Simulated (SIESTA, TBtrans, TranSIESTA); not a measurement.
# Zr chain with one bond drawn out by 0.3 Å: electron transport, first of a series, part 3 of 5

How does the conductance change along a series of junctions, the first being Zr chain with one bond drawn out by 0.3 Å? The current runs along the third cell vector; the first and last atoms are layers of the leads.

SIESTA 5.4.2, TranSIESTA 5.4.2 and TBtrans 5.4.2; PBEsol, numerical atomic orbitals (DZP), PseudoDojo norm-conserving files converted to PSML; Green functions with half-infinite leads (the session's first sound run).

So far, conductance (G₀): step 4 (T(E) at 0 V) 4.49. Also open channels of the lead: step 4 5.98.

## 6. Transmission and current under bias, case stretch 0.3 Å

This step: PBEsol, numerical atomic orbitals (DZP), PseudoDojo norm-conserving files converted to PSML; open system by non-equilibrium Green functions (TBtrans 5.4.2).

The transmission is formed anew from the Hamiltonian under bias, and the current is its integral weighted by the difference of the leads' Fermi functions.

Input file TBT.fdf:

```
TS.Voltage 0.5 eV
%block TBT.k
  1 0 0 0.0
  0 1 0 0.0
  0 0 1 0.0
%endblock TBT.k
%block TBT.Contour.line
  from -2.0125 eV to 2.0125 eV
  delta 0.025 eV
  method mid-rule
%endblock TBT.Contour.line
TBT.T.Bulk true
TBT.DOS.Gf true
TBT.T.Eig 3
TBT.Elecs.Eta 0.0001 eV
TBT.DOS.A true
TBT.Current.Orb true
%include DEV.fdf
```

Run with:

```
$ OMP_NUM_THREADS=1 mpirun -n 4 tbtrans TBT.fdf > s0.tbt0.5.out
```

Output:

```text
[set-up: chosen lines alone; mixer, timer, moment and ruler lines and repeats of a warning are left out throughout]
                           *  WELCOME TO TBtrans  *
reinit: Reading from file TBT.fdf
reinit: System Label: DEV
tbt: Number of transport k-points = 1
tbt: Electronic temperature (reference)             =  300.0000 K
tbt: Voltage                                        =    0.5000 Volts
tbt:           >> Electrodes <<
tbt: >> Left
tbt:   Chemical shift                               =    0.250000 eV
tbt:   Electronic temperature                       =  300.000000 K
tbt:   Electrode self-energy imaginary Eta          =  0.1000E-03 eV
tbt: >> Right
tbt:   Chemical shift                               =   -0.250000 eV
tbt:   Electronic temperature                       =  300.000000 K
tbt:   Electrode self-energy imaginary Eta          =  0.1000E-03 eV
ts:              >> TBtrans contour <<
 Left principal cell is perfect!
 Right principal cell is perfect!
Region (4): [A]-device
  [ 4 -- 7 ]
  [ 1 -- 3 ]
  [ 4 -- 6 ]
  [ 8 -- 10 ]
  [ 5 -- 7 ]
Region (3): [TRI] device region
tbt: [memory] sum of electrode and sparse: 804.250 kB
tbt: Estimated file size of DEV.TBT.nc: 3.139 MB
[...]
Currents (ensure entire Fermi function window):
Left -> Right, V [V] / I [A]: 0.500000     V / 0.682962E-04 A
Left -> Right, V [V] / P [W]: 0.500000     V / -.168086E-04 W
```

The job ended after 1.5 s (4 MPI ranks of Arm Neoverse V2, shared host; peak memory 0.19 GiB).

Numbers from this step:

```
transmission at the Fermi level : 3.502
current                         : 1.37e-4 A, both spins
```

One spin; bias 0.5 V. Transmission against energy, zero at the mean Fermi level:

| energy (eV) | transmission |
| --- | --- |
| -2.000 | 0.964 |
| -1.900 | 0.971 |
| -1.800 | 0.978 |
| -1.700 | 0.984 |
| -1.600 | 0.990 |
| -1.500 | 0.995 |
| -1.400 | 0.999 |
| -1.300 | 2.57 |
| -1.200 | 2.42 |
| -1.100 | 2.41 |
| -1.000 | 2.43 |
| -0.900 | 2.45 |
| -0.800 | 3.25 |
| -0.700 | 3.26 |
| -0.600 | 3.30 |
| -0.500 | 3.34 |
| -0.400 | 3.37 |
| -0.300 | 3.41 |
| -0.200 | 3.44 |
| -0.100 | 3.47 |
| 0.000 | 3.50 |
| 0.100 | 3.53 |
| 0.200 | 3.55 |
| 0.300 | 4.46 |
| 0.400 | 4.65 |
| 0.500 | 4.74 |
| 0.600 | 4.83 |
| 0.700 | 4.93 |
| 0.800 | 4.98 |
| 0.900 | 4.87 |
| 1.000 | 4.19 |
| 1.100 | 2.61 |
| 1.200 | 2.35 |
| 1.300 | 2.14 |
| 1.400 | 1.98 |
| 1.500 | 1.71 |
| 1.600 | 1.69 |
| 1.700 | 1.66 |
| 1.800 | 1.62 |
| 1.900 | 1.55 |
| 2.000 | 1.32 |

The current is 137 μA for both spins, so I/V is 3.53 G0. TBtrans prints one spin, half of that. By hand: Landauer's sum over the window from -0.25 to 0.25 eV: T at five even points is 3.43, 3.47, 3.50, 3.53, 3.84, Simpson's rule gives a mean of 3.52, and I ≈ 77.48 µS × 3.52 × 0.5 V = 136 μA, with sharp Fermi edges.

## 7. The junction at zero bias, case stretch 0.7 Å

This step: PBEsol, numerical atomic orbitals (DZP), PseudoDojo norm-conserving files converted to PSML; open system by non-equilibrium Green functions (TranSIESTA 5.4.2).

Changed here: stretch 0.7 Å.

Input file DEV.fdf:

```
SystemLabel DEV
NumberOfAtoms 10
NumberOfSpecies 1
%block ChemicalSpeciesLabel
  1 40 Zr
%endblock ChemicalSpeciesLabel
LatticeConstant 1.0 Ang
%block LatticeVectors
  9.000000 0.000000 0.000000
  0.000000 9.000000 0.000000
  0.000000 0.000000 26.700000
%endblock LatticeVectors
AtomicCoordinatesFormat Ang
%block AtomicCoordinatesAndAtomicSpecies
  4.500000 4.500000 1.300000 1
  4.500000 4.500000 3.900000 1
  4.500000 4.500000 6.500000 1
  4.500000 4.500000 9.100000 1
  4.500000 4.500000 11.700000 1
  4.500000 4.500000 15.000000 1
  4.500000 4.500000 17.600000 1
  4.500000 4.500000 20.200000 1
  4.500000 4.500000 22.800000 1
  4.500000 4.500000 25.400000 1
%endblock AtomicCoordinatesAndAtomicSpecies
XC.Functional GGA
XC.Authors PBEsol
PAO.BasisSize DZP
PAO.EnergyShift 0.01 Ry
PAO.SplitNorm 0.15
Mesh.Cutoff 300 Ry
ElectronicTemperature 300 K
Spin non-polarized
MaxSCFIterations 200
SCF.MustConverge true
SCF.DM.Tolerance 0.002
SCF.H.Tolerance 0.03 eV
TS.SCF.DM.Tolerance 0.0001
TS.SCF.H.Tolerance 2.205e-04 Ry
SCF.Mixer.Method Pulay
SCF.Mixer.Weight 0.1
SCF.Mixer.History 10
WriteMullikenPop 1
%block kgrid.MonkhorstPack
  1 0 0 0.0
  0 1 0 0.0
  0 0 6 0.0
%endblock kgrid.MonkhorstPack
%block TS.Elecs
  Left
  Right
%endblock TS.Elecs
%block TS.Elec.Left
  HS ELEC.TSHS
  DM-init bulk
  chemical-potential Left
  semi-inf-direction -A3
  electrode-position 1
  bulk true
  Eta 0.0001 eV
  Out-of-core true
  tbt.Out-of-core false
%endblock TS.Elec.Left
%block TS.Elec.Right
  HS ELEC.TSHS
  DM-init bulk
  chemical-potential Right
  semi-inf-direction +A3
  electrode-position end -1
  bulk true
  Eta 0.0001 eV
  Out-of-core true
  tbt.Out-of-core false
%endblock TS.Elec.Right
%block TS.ChemPots
  Left
  Right
%endblock TS.ChemPots
%block TS.ChemPot.Left
  mu V/2
  contour.eq
    begin
      C-Left
      T-Left
    end
%endblock TS.ChemPot.Left
%block TS.Contour.C-Left
  part circle
  from -70.0 eV + V/2 to -10 kT + V/2
  points 40
  method g-legendre
%endblock TS.Contour.C-Left
%block TS.Contour.T-Left
  part tail
  from prev to inf
  points 10
  method g-fermi
%endblock TS.Contour.T-Left
%block TS.ChemPot.Right
  mu -V/2
  contour.eq
    begin
      C-Right
      T-Right
    end
%endblock TS.ChemPot.Right
%block TS.Contour.C-Right
  part circle
  from -70.0 eV - V/2 to -10 kT - V/2
  points 40
  method g-legendre
%endblock TS.Contour.C-Right
%block TS.Contour.T-Right
  part tail
  from prev to inf
  points 10
  method g-fermi
%endblock TS.Contour.T-Right
TS.Elecs.Neglect.Principal true
TS.Contours.Eq.Pole 2.5 eV
%block TS.Contours.nEq
  neq
%endblock TS.Contours.nEq
%block TS.Contour.nEq.neq
  part line
  from -|V|/2 - 5 kT to |V|/2 + 5 kT
  delta 0.02 eV
  method mid-rule
%endblock TS.Contour.nEq.neq
SaveElectrostaticPotential true
DM.UseSaveDM true
SolutionMethod transiesta
TS.Voltage 0 eV
TS.SCF.dQ.Converge false
TS.Contours.nEq.Eta 0.005 eV
```

Run with:

```
$ OMP_NUM_THREADS=1 mpirun -n 4 siesta DEV.fdf > s1.scf0.out
```

Output:

```text
[...]
initatomlists: Number of atoms, orbitals, and projectors:     10   190   180
siesta: k-grid: Number of k-points = 4
ts: Voltage                                         =    0.0000 Volts
Attempting to read DM, EDM from TSDE file... Failed...
Attempting to read DM from file... Failed...
InitMesh: MESH = 96 x 96 x 288 = 2654208
[...]
iscf     Eharris(eV)        E_KS(eV)     FreeEng(eV)     dDmax    Ef(eV) dHmax(eV)
[...]
ts-scf:   12   -16937.076216   -16937.101487   -16937.101487  0.000386 -3.077306  0.006633
[...]
ts-q:    47.078    35.025     0.939    35.025     0.939 -0.180E-01
ts-scf:   15   -16937.097519   -16937.097389   -16937.097389  0.000007 -3.077306  0.000330
[...]
SCF Convergence by DM+H criterion
max |DM_out - DM_in|         :     0.0000071550
max |H_out - H_in|      (eV) :     0.0003304518
     Q(TS) - Q(dev)          :    -0.0180071172
SCF cycle converged after 15 iterations
Total charge                  [Q]  :    119.98199
Excess charge                [dQ]  : -1.80071E-02
siesta:         Total =  -13715.629052
siesta:         Fermi =      -3.077306
dhscf: Vacuum level (max, mean) =   -0.284889   -0.325546 eV
Job completed
```

It took 26 s on 4 MPI ranks; peak memory 1.1 GiB.

This step gave:

```yaml
excess_charge_of_the_open_region: -0.018 e
```

The open region is not held to a fixed charge; it ends 0.018 electron under neutrality, which is small.

## 8. Transmission at zero bias, case stretch 0.7 Å

This step: PBEsol, numerical atomic orbitals (DZP), PseudoDojo norm-conserving files converted to PSML; open system by non-equilibrium Green functions (TBtrans 5.4.2).

TBT.fdf, as its differences from that of step 6:

```diff
@@ -1,2 +1,2 @@
-TS.Voltage 0.5 eV
+TS.Voltage 0 eV
 %block TBT.k
```

Run with:

```
$ OMP_NUM_THREADS=1 mpirun -n 4 tbtrans TBT.fdf > s1.tbt0.out
```

Output:

```text
[set-up: chosen lines alone; mixer, timer, moment and ruler lines and repeats of a warning are left out throughout]
                           *  WELCOME TO TBtrans  *
reinit: Reading from file TBT.fdf
reinit: System Label: DEV
tbt: Number of transport k-points = 1
tbt: Electronic temperature (reference)             =  300.0000 K
tbt: No applied bias
tbt:           >> Electrodes <<
tbt: >> Left
tbt:   Chemical shift                               =    0.000000 eV
tbt:   Electronic temperature                       =  300.000000 K
[...]
tbt:   Chemical shift                               =    0.000000 eV
tbt:   Electronic temperature                       =  300.000000 K
tbt:   Electrode self-energy imaginary Eta          =  0.1000E-03 eV
ts:              >> TBtrans contour <<
 Left principal cell is perfect!
 Right principal cell is perfect!
Region (4): [A]-device
  [ 4 -- 7 ]
  [ 1 -- 3 ]
  [ 4 -- 5 ]
  [ 8 -- 10 ]
  [ 6 -- 7 ]
Region (3): [TRI] device region
tbt: [memory] sum of electrode and sparse: 784.281 kB
tbt: Estimated file size of DEV.TBT.nc: 2.926 MB
[...]
Currents (ensure entire Fermi function window):
Left -> Right, V [V] / I [A]:  0.00000     V /  0.00000     A
Left -> Right, V [V] / P [W]:  0.00000     V /  0.00000     W
```

The job ended after 1.5 s (4 MPI ranks; peak memory 0.19 GiB).

The conductance is 2.96 G0, 0.66 times that of the case stretch 0.3 Å. That is a thermal mean; T at the Fermi level itself gives 2.67 G0.

## 9. Self-consistent junction under bias, case stretch 0.7 Å, bias 0.5 V

This step: PBEsol, numerical atomic orbitals (DZP), PseudoDojo norm-conserving files converted to PSML; open system by non-equilibrium Green functions (TranSIESTA 5.4.2).

At this level the bias starts from its own zero-bias density: 0.5 V.

DEV.fdf, as its differences from that of step 7:

```diff
@@ -33,3 +33,3 @@
 Spin non-polarized
-MaxSCFIterations 200
+MaxSCFIterations 120
 SCF.MustConverge true
@@ -38,6 +38,6 @@
 TS.SCF.DM.Tolerance 0.0001
-TS.SCF.H.Tolerance 2.205e-04 Ry
+TS.SCF.H.Tolerance 3.675e-04 Ry
 SCF.Mixer.Method Pulay
 SCF.Mixer.Weight 0.1
-SCF.Mixer.History 10
+SCF.Mixer.History 4
 WriteMullikenPop 1
@@ -132,3 +132,3 @@
 SolutionMethod transiesta
-TS.Voltage 0 eV
+TS.Voltage 0.5 eV
 TS.SCF.dQ.Converge false
```

Run with:

```
$ OMP_NUM_THREADS=1 mpirun -n 4 siesta DEV.fdf > s1.scf0.5.out
```

Output:

```text
[...]
initatomlists: Number of atoms, orbitals, and projectors:     10   190   180
siesta: k-grid: Number of k-points = 4
ts: Voltage                                         =    0.5000 Volts
Attempting to read DM, EDM from TSDE file... Succeeded...
InitMesh: MESH = 96 x 96 x 288 = 2654208
[...]
iscf     Eharris(eV)        E_KS(eV)     FreeEng(eV)     dDmax    Ef(eV) dHmax(eV)
[...]
ts-scf:   19   -16936.911760   -16936.904718   -16936.904718  0.000270 -3.077306  0.004659
ts-q:    47.081    35.025     0.962    35.025     0.915 -0.166E-01
[...]
ts-q:    47.080    35.025     0.962    35.025     0.915 -0.170E-01
ts-scf:   22   -16936.895169   -16936.894405   -16936.894405  0.000042 -3.077306  0.002850
[...]
SCF Convergence by DM+H criterion
max |DM_out - DM_in|         :     0.0000420091
max |H_out - H_in|      (eV) :     0.0028495193
     Q(TS) - Q(dev)          :    -0.0169629666
SCF cycle converged after 22 iterations
Total charge                  [Q]  :    119.98304
Excess charge                [dQ]  : -1.69630E-02
siesta:         Total =  -13715.426068
siesta:         Fermi =      -3.077306
dhscf: Vacuum level (max, mean) =   -0.034891   -0.335944 eV
Job completed
```

It took 19 s on 4 MPI ranks; peak memory 1.1 GiB.

The open region is not held to a fixed charge; it ends 0.017 electron under neutrality, which is small. The potential overshoots the leads' levels inside the junction.

## 10. Transmission and current under bias, case stretch 0.7 Å, bias 0.5 V

This step: PBEsol, numerical atomic orbitals (DZP), PseudoDojo norm-conserving files converted to PSML; open system by non-equilibrium Green functions (TBtrans 5.4.2).

TBT.fdf, as its differences from that of step 8:

```diff
@@ -1,2 +1,2 @@
-TS.Voltage 0 eV
+TS.Voltage 0.5 eV
 %block TBT.k
```

Run with:

```
$ OMP_NUM_THREADS=1 mpirun -n 4 tbtrans TBT.fdf > s1.tbt0.5.out
```

Output:

```text
[set-up: chosen lines alone; mixer, timer, moment and ruler lines and repeats of a warning are left out throughout]
                           *  WELCOME TO TBtrans  *
reinit: Reading from file TBT.fdf
reinit: System Label: DEV
tbt: Number of transport k-points = 1
tbt: Electronic temperature (reference)             =  300.0000 K
tbt: Voltage                                        =    0.5000 Volts
tbt:           >> Electrodes <<
tbt: >> Left
tbt:   Chemical shift                               =    0.250000 eV
tbt:   Electronic temperature                       =  300.000000 K
[...]
tbt:   Chemical shift                               =   -0.250000 eV
tbt:   Electronic temperature                       =  300.000000 K
tbt:   Electrode self-energy imaginary Eta          =  0.1000E-03 eV
ts:              >> TBtrans contour <<
 Left principal cell is perfect!
 Right principal cell is perfect!
Region (4): [A]-device
  [ 4 -- 7 ]
  [ 1 -- 3 ]
  [ 4 -- 5 ]
  [ 8 -- 10 ]
  [ 6 -- 7 ]
Region (3): [TRI] device region
tbt: [memory] sum of electrode and sparse: 784.281 kB
tbt: Estimated file size of DEV.TBT.nc: 2.926 MB
[...]
Currents (ensure entire Fermi function window):
Left -> Right, V [V] / I [A]: 0.500000     V / 0.436625E-04 A
Left -> Right, V [V] / P [W]: 0.500000     V / -.107469E-04 W
```

It took 1.5 s on 4 MPI ranks; peak memory 0.19 GiB.

The current is 87.3 μA for both spins, so I/V is 2.25 G0. TBtrans prints one spin, half of that. It rests on the potential of the step before, which overshoots the leads' levels, so it shares that doubt. By hand: Landauer's sum over the window from -0.25 to 0.25 eV: T at five even points is 2.17, 2.21, 2.25, 2.29, 2.39, Simpson's rule gives a mean of 2.25, and I ≈ 77.48 µS × 2.25 × 0.5 V = 87.4 μA, with sharp Fermi edges.

## 11. Transmission at zero bias, case stretch 1.2 Å

Changed here: stretch 1.2 Å. The self-consistent run for this step, of the same form as before, is left out; it ended after 32 cycles with 0.019 electron out of balance.

TBT.fdf, as its differences from that of step 10:

```diff
@@ -1,2 +1,2 @@
-TS.Voltage 0.5 eV
+TS.Voltage 0 eV
 %block TBT.k
```

Run with:

```
$ OMP_NUM_THREADS=1 mpirun -n 4 tbtrans TBT.fdf > s2.tbt0.out
```

Output:

```text
[set-up: chosen lines alone; mixer, timer, moment and ruler lines and repeats of a warning are left out throughout]
                           *  WELCOME TO TBtrans  *
reinit: Reading from file TBT.fdf
reinit: System Label: DEV
tbt: Number of transport k-points = 1
tbt: Electronic temperature (reference)             =  300.0000 K
tbt: No applied bias
tbt:           >> Electrodes <<
tbt: >> Left
tbt:   Chemical shift                               =    0.000000 eV
tbt:   Electronic temperature                       =  300.000000 K
[...]
tbt:   Chemical shift                               =    0.000000 eV
tbt:   Electronic temperature                       =  300.000000 K
tbt:   Electrode self-energy imaginary Eta          =  0.1000E-03 eV
ts:              >> TBtrans contour <<
 Left principal cell is perfect!
 Right principal cell is perfect!
Region (4): [A]-device
  [ 4 -- 7 ]
  [ 1 -- 3 ]
  [ 4 -- 5 ]
  [ 8 -- 10 ]
  [ 6 -- 7 ]
Region (3): [TRI] device region
tbt: [memory] sum of electrode and sparse: 781.133 kB
tbt: Estimated file size of DEV.TBT.nc: 2.888 MB
[...]
Currents (ensure entire Fermi function window):
Left -> Right, V [V] / I [A]:  0.00000     V /  0.00000     A
Left -> Right, V [V] / P [W]:  0.00000     V /  0.00000     W
```

It took 1.5 s on 4 MPI ranks; peak memory 0.19 GiB.

The conductance is 1.63 G0, 0.36 times that of the case stretch 0.3 Å. That is a thermal mean; T at the Fermi level itself gives 1.44 G0.

## 12. Self-consistent junction under bias, case stretch 1.2 Å, bias 0.5 V

This step: PBEsol, numerical atomic orbitals (DZP), PseudoDojo norm-conserving files converted to PSML; open system by non-equilibrium Green functions (TranSIESTA 5.4.2).

At this level the bias starts from its own zero-bias density: 0.5 V.

DEV.fdf, as its differences from that of step 9:

```diff
@@ -10,3 +10,3 @@
   0.000000 9.000000 0.000000
-  0.000000 0.000000 26.700000
+  0.000000 0.000000 27.200000
 %endblock LatticeVectors
@@ -19,7 +19,7 @@
   4.500000 4.500000 11.700000 1
-  4.500000 4.500000 15.000000 1
-  4.500000 4.500000 17.600000 1
-  4.500000 4.500000 20.200000 1
-  4.500000 4.500000 22.800000 1
-  4.500000 4.500000 25.400000 1
+  4.500000 4.500000 15.500000 1
+  4.500000 4.500000 18.100000 1
+  4.500000 4.500000 20.700000 1
+  4.500000 4.500000 23.300000 1
+  4.500000 4.500000 25.900000 1
 %endblock AtomicCoordinatesAndAtomicSpecies
```

Run with:

```
$ OMP_NUM_THREADS=1 mpirun -n 4 siesta DEV.fdf > s2.scf0.5.out
```

Output:

```text
[...]
initatomlists: Number of atoms, orbitals, and projectors:     10   190   180
siesta: k-grid: Number of k-points = 4
ts: Voltage                                         =    0.5000 Volts
Attempting to read DM, EDM from TSDE file... Succeeded...
InitMesh: MESH = 96 x 96 x 288 = 2654208
[...]
iscf     Eharris(eV)        E_KS(eV)     FreeEng(eV)     dDmax    Ef(eV) dHmax(eV)
[...]
ts-scf:   20   -16936.655306   -16936.652150   -16936.652150  0.000161 -3.077881  0.008351
ts-q:    47.067    35.025     0.963    35.025     0.924 -0.200E-01
[...]
ts-q:    47.067    35.025     0.963    35.025     0.924 -0.199E-01
ts-scf:   23   -16936.645667   -16936.647221   -16936.647221  0.000079 -3.077881  0.002673
[...]
SCF Convergence by DM+H criterion
max |DM_out - DM_in|         :     0.0000788181
max |H_out - H_in|      (eV) :     0.0026725437
     Q(TS) - Q(dev)          :    -0.0199070586
SCF cycle converged after 23 iterations
Total charge                  [Q]  :    119.98009
Excess charge                [dQ]  : -1.99071E-02
siesta:         Total =  -13715.178884
siesta:         Fermi =      -3.077881
dhscf: Vacuum level (max, mean) =   -0.034908   -0.344983 eV
Job completed
```

The job ended after 20 s (4 MPI ranks; peak memory 1.1 GiB).

The open region is not held to a fixed charge; it ends 0.020 electron under neutrality, which is small. Over a third of the bias falls in the electrode layers or within 2 Å of them; a longer scattering region was not tried.

## 13. Transmission and current under bias, case stretch 1.2 Å, bias 0.5 V

This step: PBEsol, numerical atomic orbitals (DZP), PseudoDojo norm-conserving files converted to PSML; open system by non-equilibrium Green functions (TBtrans 5.4.2).

TBT.fdf, as its differences from that of step 11:

```diff
@@ -1,2 +1,2 @@
-TS.Voltage 0 eV
+TS.Voltage 0.5 eV
 %block TBT.k
```

Run with:

```
$ OMP_NUM_THREADS=1 mpirun -n 4 tbtrans TBT.fdf > s2.tbt0.5.out
```

Output:

```text
[set-up: chosen lines alone; mixer, timer, moment and ruler lines and repeats of a warning are left out throughout]
                           *  WELCOME TO TBtrans  *
reinit: Reading from file TBT.fdf
reinit: System Label: DEV
tbt: Number of transport k-points = 1
tbt: Electronic temperature (reference)             =  300.0000 K
tbt: Voltage                                        =    0.5000 Volts
tbt:           >> Electrodes <<
tbt: >> Left
tbt:   Chemical shift                               =    0.250000 eV
tbt:   Electronic temperature                       =  300.000000 K
[...]
tbt:   Chemical shift                               =   -0.250000 eV
tbt:   Electronic temperature                       =  300.000000 K
tbt:   Electrode self-energy imaginary Eta          =  0.1000E-03 eV
ts:              >> TBtrans contour <<
 Left principal cell is perfect!
 Right principal cell is perfect!
Region (4): [A]-device
  [ 4 -- 7 ]
  [ 1 -- 3 ]
  [ 4 -- 5 ]
  [ 8 -- 10 ]
  [ 6 -- 7 ]
Region (3): [TRI] device region
tbt: [memory] sum of electrode and sparse: 781.133 kB
tbt: Estimated file size of DEV.TBT.nc: 2.888 MB
[...]
Currents (ensure entire Fermi function window):
Left -> Right, V [V] / I [A]: 0.500000     V / 0.259846E-04 A
Left -> Right, V [V] / P [W]: 0.500000     V / -.638589E-05 W
```

The job ended after 1.5 s (4 MPI ranks; peak memory 0.2 GiB).

The current is 52.0 μA for both spins, so I/V is 1.34 G0. TBtrans prints one spin, half of that. By hand: Landauer's sum over the window from -0.25 to 0.25 eV: T at five even points is 1.30, 1.32, 1.33, 1.34, 1.41, Simpson's rule gives a mean of 1.33, and I ≈ 77.48 µS × 1.33 × 0.5 V = 51.7 μA, with sharp Fermi edges.

(Part 3 of 5 ends here.)

[Logs are printed without paths, hosts, clocks, repeated set-up lines and the standing remarks that a program may print on its own settings, such as how far it seeks lower states.]

[Hosts, paths, dates, database ids (printed as entryN), source tags and the programs' standing remarks are cut or masked in the printed files.]

[The hand estimate by Mott's formula is printed only where it lies within 25 % of the full integral.]
